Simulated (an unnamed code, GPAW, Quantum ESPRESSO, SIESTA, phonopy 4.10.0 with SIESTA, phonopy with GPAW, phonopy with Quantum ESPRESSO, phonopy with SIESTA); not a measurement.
# Li3SCl (Pm-3m): modes at Γ in several programs, part 2 of 3

Is this structure of Li3SCl (Pm-3m) stable at the zone centre, and do the programs agree?

Quantum ESPRESSO 7.5; DFT PBE, scalar-relativistic, plane waves, PseudoDojo norm-conserving pseudopotentials (first level; the others are named where they enter).

So far, highest optical zone-centre mode (no LO-TO term) (cm⁻¹): step 5 (force constants by phonopy, Quantum ESPRESSO PBE (own cell)) 561.

The structure was built from a prototype and need not be the compound's stable phase.

**7. Displaced cells, SIESTA PBE DZP (own cell)**

Level of this step: DFT PBE, numerical atomic orbitals (DZP), PseudoDojo norm-conserving pseudopotentials converted to PSML (SIESTA).

forces.py reads:

```python
import os
import numpy as np
from ase.io import read, write
from ase.units import Rydberg
from ase.calculators.siesta import Siesta
from ase.calculators.siesta.parameters import Species
from glob import glob

def calculator(label):
    return Siesta(label='siesta', directory=label, command='mpirun -n 2 siesta < PREFIX.fdf > PREFIX.out', xc='PBE', basis_set='DZP',
                  energy_shift=0.005 * Rydberg, mesh_cutoff=800 * Rydberg, spin='non-polarized', pseudo_path=os.path.abspath('pseudo'), symlink_pseudos=True,
                  species=[Species(symbol=e, basis_set='DZP', pseudopotential=e + '.psml') for e in ['Cl', 'S', 'Li']],
                  fdf_arguments={'kgrid.MonkhorstPack': ['4 0 0 0.0', '0 4 0 0.0', '0 0 4 0.0'], 'SCF.DM.Tolerance': 1e-6, 'MaxSCFIterations': 200, 'SCF.MustConverge': True,
                                 'ElectronicTemperature': '0.01 eV', 'SCF.Mixer.Weight': 0.2, 'SCF.Mixer.History': 8, 'Diag.ParallelOverK': True, 'PAO.Polarization.NonPerturbative': True,
                                 'Grid.CellSampling': ['0.5 0.5 0.0', '0.5 0.0 0.5', '0.0 0.5 0.5']})

forces = []
for name in sorted(glob('POSCAR-*')):
    atoms = read(name, format='vasp')
    atoms.calc = calculator(name.replace('POSCAR', 'disp'))
    forces.append(atoms.get_forces())
    print(name, 'energy', round(atoms.get_potential_energy(), 6), 'eV  largest force', round(float(abs(forces[-1]).max()), 5), 'eV/A', flush=True)
np.save('forces.npy', np.array(forces))
```

POSCAR reads:

```
Cl S  Li
 1.0000000000000000
     4.5944307999999987    0.0000000000000000    0.0000000000000000
     0.0000000000000000    4.5944307999999987    0.0000000000000000
     0.0000000000000000    0.0000000000000000    4.5944307999999987
 Cl  S   Li 
   1   1   3
Direct
  0.0000000000000000  0.0000000000000000  0.0000000000000000
  0.4999999999999999  0.4999999999999999  0.4999999999999999
  0.4999999999999999  0.4999999999999999  0.0000000000000000
  0.4999999999999999  0.0000000000000000  0.4999999999999999
  0.0000000000000000  0.4999999999999999  0.4999999999999999
```

displace.py reads:

```python
import phonopy
from phonopy.interface.calculator import read_crystal_structure, write_supercells_with_displacements

cell, info = read_crystal_structure('POSCAR', interface_mode='vasp')
ph = phonopy.Phonopy(cell, supercell_matrix=[1, 1, 1], primitive_matrix='P')
ph.generate_displacements(distance=0.01)
write_supercells_with_displacements('vasp', ph.supercell, ph.supercells_with_displacements)
ph.save('phonopy_disp.yaml')
print(len(ph.supercells_with_displacements), 'displaced supercells of', len(ph.supercell), 'atoms')
```

On the command line:

```
> python displace.py
> python forces.py
```

What it wrote:

```text
POSCAR-001 energy -1340.719969 eV  largest force 0.01224 eV/A
POSCAR-002 energy -1340.719575 eV  largest force 0.08111 eV/A
POSCAR-003 energy -1340.719796 eV  largest force 0.05405 eV/A
```

Worked out from the results:

- net force left over, by displaced cell: 2.00e-5, 3.00e-5, 9.00e-5 eV/Å

The largest force components lie between 0.012 and 0.081 eV/Å.

**8. From forces to phonons, SIESTA PBE DZP (own cell)**

phonons.py reads:

```python
import numpy as np
import phonopy

ph = phonopy.load('phonopy_disp.yaml', produce_fc=False, is_nac=False)
f = np.load('forces.npy')
ph.forces = f - f.mean(axis=1, keepdims=True)
ph.produce_force_constants()
ph.symmetrize_force_constants()
ph.run_qpoints([[0, 0, 0]])
print('THz', np.round(ph.qpoints.frequencies[0], 3))
ph.set_irreps([0, 0, 0], degeneracy_tolerance=0.05)
ph.show_irreps()
```

On the command line:

```
> python phonons.py
```

What it wrote:

```text
THz [-3.953 -3.953 -3.953 -3.665 -3.665 -3.665 -0.    -0.     0.     5.113
  5.113  5.113 17.817 17.817 17.817]

-------------------------------
  Irreducible representations
-------------------------------
q-point: [0. 0. 0.]
Point group: m-3m
Point group at q-point: m-3m

Original rotation matrices:

     1         2         3         4         5         6
 --------  --------  --------  --------  --------  --------
  1  0  0  -1  0  0   0 -1  0   0  1  0  -1  0  0   1  0  0
  0  1  0   0 -1  0   1  0  0  -1  0  0   0 -1  0   0  1  0
  0  0  1   0  0 -1   0  0  1   0  0 -1   0  0  1   0  0 -1

     7         8         9        10        11        12
 --------  --------  --------  --------  --------  --------
  0  1  0   0 -1  0   1  0  0  -1  0  0   0 -1  0   0  1  0
 -1  0  0   1  0  0   0 -1  0   0  1  0  -1  0  0   1  0  0
  0  0  1   0  0 -1   0  0 -1   0  0  1   0  0 -1   0  0  1

    13        14        15        16        17        18
 --------  --------  --------  --------  --------  --------
 -1  0  0   1  0  0   0  1  0   0 -1  0   0  0  1   0  0 -1
  0  1  0   0 -1  0   1  0  0  -1  0  0   1  0  0  -1  0  0
  0  0 -1   0  0  1   0  0 -1   0  0  1   0  1  0   0 -1  0

    19        20        21        22        23        24
 --------  --------  --------  --------  --------  --------
  0  0  1   0  0 -1   0  0  1   0  0 -1   0  0  1   0  0 -1
  0 -1  0   0  1  0  -1  0  0   1  0  0   0  1  0   0 -1  0
  1  0  0  -1  0  0   0 -1  0   0  1  0  -1  0  0   1  0  0

    25        26        27        28        29        30
 --------  --------  --------  --------  --------  --------
  0  0 -1   0  0  1   0  0 -1   0  0  1   0  0 -1   0  0  1
  1  0  0  -1  0  0   0 -1  0   0  1  0  -1  0  0   1  0  0
  0 -1  0   0  1  0  -1  0  0   1  0  0   0  1  0   0 -1  0

    31        32        33        34        35        36
 --------  --------  --------  --------  --------  --------
  0  0 -1   0  0  1   0  1  0   0 -1  0   1  0  0  -1  0  0
[...]
37        38        39        40        41        42
 --------  --------  --------  --------  --------  --------
[...]
43        44        45        46        47        48
 --------  --------  --------  --------  --------  --------
[...]
Transformation matrix:

 1.000  0.000  0.000
 0.000  1.000  0.000
 0.000  0.000  1.000

Rotation matrices after transformation matrix:

     E         i        C4        S4       C4^2       sgh
 --------  --------  --------  --------  --------  --------
[...]
C4        S4       C4^2       sgh       C2        sgd
 --------  --------  --------  --------  --------  --------
[...]
C4^2       sgh       C2        sgd       C3        S6
 --------  --------  --------  --------  --------  --------
[...]
C2        sgd       C3        S6        C4        S4
 --------  --------  --------  --------  --------  --------
[...]
C3        S6        C2        sgd       C3        S6
 --------  --------  --------  --------  --------  --------
[...]
C4        S4        C3        S6        C4        S4
 --------  --------  --------  --------  --------  --------
[...]
0  1  0   0 -1  0   0  0  1   0  0 -1   0  0  1   0  0 -1
  1  0  0  -1  0  0   1  0  0  -1  0  0   0 -1  0   0  1  0

    C3        S6        C2        sgd       C3        S6
 --------  --------  --------  --------  --------  --------
  0 -1  0   0  1  0  -1  0  0   1  0  0   0 -1  0   0  1  0
  0  0  1   0  0 -1   0  0  1   0  0 -1   0  0 -1   0  0  1
 -1  0  0   1  0  0   0  1  0   0 -1  0   1  0  0  -1  0  0

    C2        sgd       C3        S6        C4        S4
 --------  --------  --------  --------  --------  --------
 -1  0  0   1  0  0   0  1  0   0 -1  0   1  0  0  -1  0  0
  0  0 -1   0  0  1   0  0 -1   0  0  1   0  0 -1   0  0  1
  0 -1  0   0  1  0  -1  0  0   1  0  0   0  1  0   0 -1  0

Character table:

  1 (  -3.953): T1u
    ( 3,   0.0) ( 3, 180.0) ( 1,   0.0) ( 1, 180.0) ( 1, 180.0) ( 1,   0.0)
    ( 1,   0.0) ( 1, 180.0) ( 1, 180.0) ( 1,   0.0) ( 1, 180.0) ( 1,   0.0)
    ( 1, 180.0) ( 1,   0.0) ( 1, 180.0) ( 1,   0.0) ( 0,   0.0) ( 0,   0.0)
    ( 1, 180.0) ( 1,   0.0) ( 0,   0.0) ( 0,   0.0) ( 1,   0.0) ( 1, 180.0)
    ( 0,   0.0) ( 0,   0.0) ( 1, 180.0) ( 1,   0.0) ( 0,   0.0) ( 0,   0.0)
    ( 1,   0.0) ( 1, 180.0) ( 0,   0.0) ( 0,   0.0) ( 1,   0.0) ( 1, 180.0)
    ( 0,   0.0) ( 0,   0.0) ( 1, 180.0) ( 1,   0.0) ( 0,   0.0) ( 0,   0.0)
    ( 1, 180.0) ( 1,   0.0) ( 0,   0.0) ( 0,   0.0) ( 1,   0.0) ( 1, 180.0)

  4 (  -3.665): T2u
    ( 3,   0.0) ( 3, 180.0) ( 1, 180.0) ( 1,   0.0) ( 1, 180.0) ( 1,   0.0)
    ( 1, 180.0) ( 1,   0.0) ( 1, 180.0) ( 1,   0.0) ( 1,   0.0) ( 1, 180.0)
    ( 1, 180.0) ( 1,   0.0) ( 1,   0.0) ( 1, 180.0) ( 0,   0.0) ( 0,   0.0)
    ( 1,   0.0) ( 1, 180.0) ( 0,   0.0) ( 0,   0.0) ( 1, 180.0) ( 1,   0.0)
    ( 0,   0.0) ( 0,   0.0) ( 1,   0.0) ( 1, 180.0) ( 0,   0.0) ( 0,   0.0)
    ( 1, 180.0) ( 1,   0.0) ( 0,   0.0) ( 0,   0.0) ( 1, 180.0) ( 1,   0.0)
    ( 0,   0.0) ( 0,   0.0) ( 1,   0.0) ( 1, 180.0) ( 0,   0.0) ( 0,   0.0)
    ( 1,   0.0) ( 1, 180.0) ( 0,   0.0) ( 0,   0.0) ( 1, 180.0) ( 1,   0.0)

  7 (  -0.000): T1u
[...]
10 (   5.113): T1u
[...]
13 (  17.817): T1u
    ( 3,   0.0) ( 3, 180.0) ( 1,   0.0) ( 1, 180.0) ( 1, 180.0) ( 1,   0.0)
    ( 1,   0.0) ( 1, 180.0) ( 1, 180.0) ( 1,   0.0) ( 1, 180.0) ( 1,   0.0)
    ( 1, 180.0) ( 1,   0.0) ( 1, 180.0) ( 1,   0.0) ( 0,   0.0) ( 0,   0.0)
    ( 1, 180.0) ( 1,   0.0) ( 0,   0.0) ( 0,   0.0) ( 1,   0.0) ( 1, 180.0)
    ( 0,   0.0) ( 0,   0.0) ( 1, 180.0) ( 1,   0.0) ( 0,   0.0) ( 0,   0.0)
    ( 1,   0.0) ( 1, 180.0) ( 0,   0.0) ( 0,   0.0) ( 1,   0.0) ( 1, 180.0)
    ( 0,   0.0) ( 0,   0.0) ( 1, 180.0) ( 1,   0.0) ( 0,   0.0) ( 0,   0.0)
    ( 1, 180.0) ( 1,   0.0) ( 0,   0.0) ( 0,   0.0) ( 1,   0.0) ( 1, 180.0)
```

Worked out from the results:

```yaml
highest_optical_zone_centre_mode_no_lo_to_term: 594.3 cm⁻¹
lowest_optical_zone_centre_mode: -131.8 cm⁻¹
```

No LO-TO term; unit eigenvectors of the mass-weighted matrix. Modes at Γ, with each element's share of the kinetic energy (negative means imaginary):

```
mode  frequency (cm⁻¹)  symmetry  Cl %  S %  Li %
   1            -131.8       T1u    33    0    66
   2            -131.8       T1u    33    0    66
   3            -131.8       T1u    33    0    66
   4            -122.2       T2u     0    0   100
   5            -122.2       T2u     0    0   100
   6            -122.2       T2u     0    0   100
   7               0.0       T1u    40   36    24
   8               0.0       T1u    40   36    24
   9               0.0       T1u    40   36    24
  10             170.6       T1u    26   48    26
  11             170.6       T1u    26   48    26
  12             170.6       T1u    26   48    26
  13             594.3       T1u     0   16    84
  14             594.3       T1u     0   16    84
  15             594.3       T1u     0   16    84
```

Displacements in mode 2 (-131.8 cm⁻¹), the largest set to 1:
```
Cl1  0.00  0.00  0.44
S2   0.00  0.00 -0.04
Li3  0.00  0.00 -0.11
Li4  0.00  0.00 -1.00
Li5  0.00  0.00 -1.00
```

Displacements in mode 15 (594.3 cm⁻¹), the largest set to 1:
```
Cl1  0.00  0.00  0.00
S2   0.00 -0.06 -0.20
Li3  0.00 -0.01  1.00
Li4  0.00  0.31 -0.04
Li5  0.00 -0.01 -0.04
```

The highest optical mode goes from 561 cm⁻¹ in the first level to 594 cm⁻¹, in a cell 0.1 % larger, far more than the cell should explain.

**9. The two compared: Quantum ESPRESSO PBE PseudoDojo 66 (own cell) and SIESTA PBE DZP (own cell)**

Both runs label their modes, so like is set beside like.

Numbers from this step:

```
root-mean-square difference : 18.54 cm⁻¹
largest difference          : 33.62 cm⁻¹
```

Optical modes, paired by symmetry label. Frequencies side by side, by row:

```
q (reciprocal lattice)  mode  Quantum ESPRESSO PBE PseudoDojo 66 (own cell) (cm⁻¹)  SIESTA PBE DZP (own cell) (cm⁻¹)
                 0 0 0     1                                                -147.3                            -131.8
                 0 0 0     2                                                -147.3                            -131.8
                 0 0 0     3                                                -147.3                            -131.8
                 0 0 0     4                                                -122.6                            -122.2
                 0 0 0     5                                                -122.6                            -122.2
                 0 0 0     6                                                -122.6                            -122.2
                 0 0 0    10                                                 173.3                             170.6
                 0 0 0    11                                                 173.3                             170.6
                 0 0 0    12                                                 173.3                             170.6
                 0 0 0    13                                                 560.7                             594.3
                 0 0 0    14                                                 560.7                             594.3
                 0 0 0    15                                                 560.7                             594.3
```

The largest difference on the solved modes is 33.6 cm⁻¹, 6.0 % of the first level's highest frequency, on a mode that goes from 561 to 594 cm⁻¹.

**10. Displaced cells, GPAW PBE dzp**

Atomic orbitals (dzp) on a grid make a smaller and less complete basis than plane waves.

This step: DFT PBE, scalar-relativistic, numerical atomic orbitals (dzp), GPAW PAW setups (GPAW 26.7.0).

forces.py reads:

```python
import os
import numpy as np
from ase.io import read, write
from gpaw import GPAW, FermiDirac
from glob import glob
from ase.parallel import parprint, world

def calculator(label):
    return GPAW(mode='lcao', basis='dzp', h=0.14, xc='PBE', kpts={'size': (4, 4, 4), 'gamma': True},
                occupations=FermiDirac(0.01), convergence={'density': 1e-7}, maxiter=200, txt=label + '.txt')

forces = []
for name in sorted(glob('POSCAR-*')):
    atoms = read(name, format='vasp')
    atoms.calc = calculator(name.replace('POSCAR', 'disp'))
    forces.append(atoms.get_forces())
    parprint(name, 'energy', round(atoms.get_potential_energy(), 6), 'eV  largest force', round(float(abs(forces[-1]).max()), 5), 'eV/A', flush=True)
if world.rank == 0:
    np.save('forces.npy', np.array(forces))
```

POSCAR reads:

```
Cl S  Li
 1.0000000000000000
     4.5924936000000027    0.0000000000000000    0.0000000000000000
     0.0000000000000000    4.5924936000000027    0.0000000000000000
     0.0000000000000000    0.0000000000000000    4.5924936000000027
 Cl  S   Li 
   1   1   3
Direct
  0.0000000000000000  0.0000000000000000  0.0000000000000000
  0.5000000000000000  0.5000000000000000  0.5000000000000000
  0.5000000000000000  0.5000000000000000  0.0000000000000000
  0.5000000000000000  0.0000000000000000  0.5000000000000000
  0.0000000000000000  0.5000000000000000  0.5000000000000000
```

displace.py is that of step 7.

On the command line:

```
> python displace.py
> mpirun -n 2 gpaw python forces.py
```

What it wrote:

```text
POSCAR-001 energy -17.932239 eV  largest force 0.04018 eV/A
POSCAR-002 energy -17.931439 eV  largest force 0.11117 eV/A
POSCAR-003 energy -17.931797 eV  largest force 0.05641 eV/A
```

Numbers from this step:

```yaml
net_force_left_over_by_displaced_cell: 0.04101, 0.02533, 0.00184 eV/Å
```

The largest force components lie between 0.040 and 0.11 eV/Å. The forces don't sum to zero: up to 0.041 eV/Å is left over, a ripple of the grid that the frequencies inherit.

(Part 2 of 3 ends here.)

[Host names and launcher messages were left out of these logs when they were recorded.]

[Logs are printed without paths, hosts, clocks, repeated set-up lines and the standing remarks that a program may print on its own settings, such as how far it seeks lower states.]

[Hosts, paths, dates, database ids (printed as entryN), source tags and the programs' standing remarks are cut or masked in the printed files.]
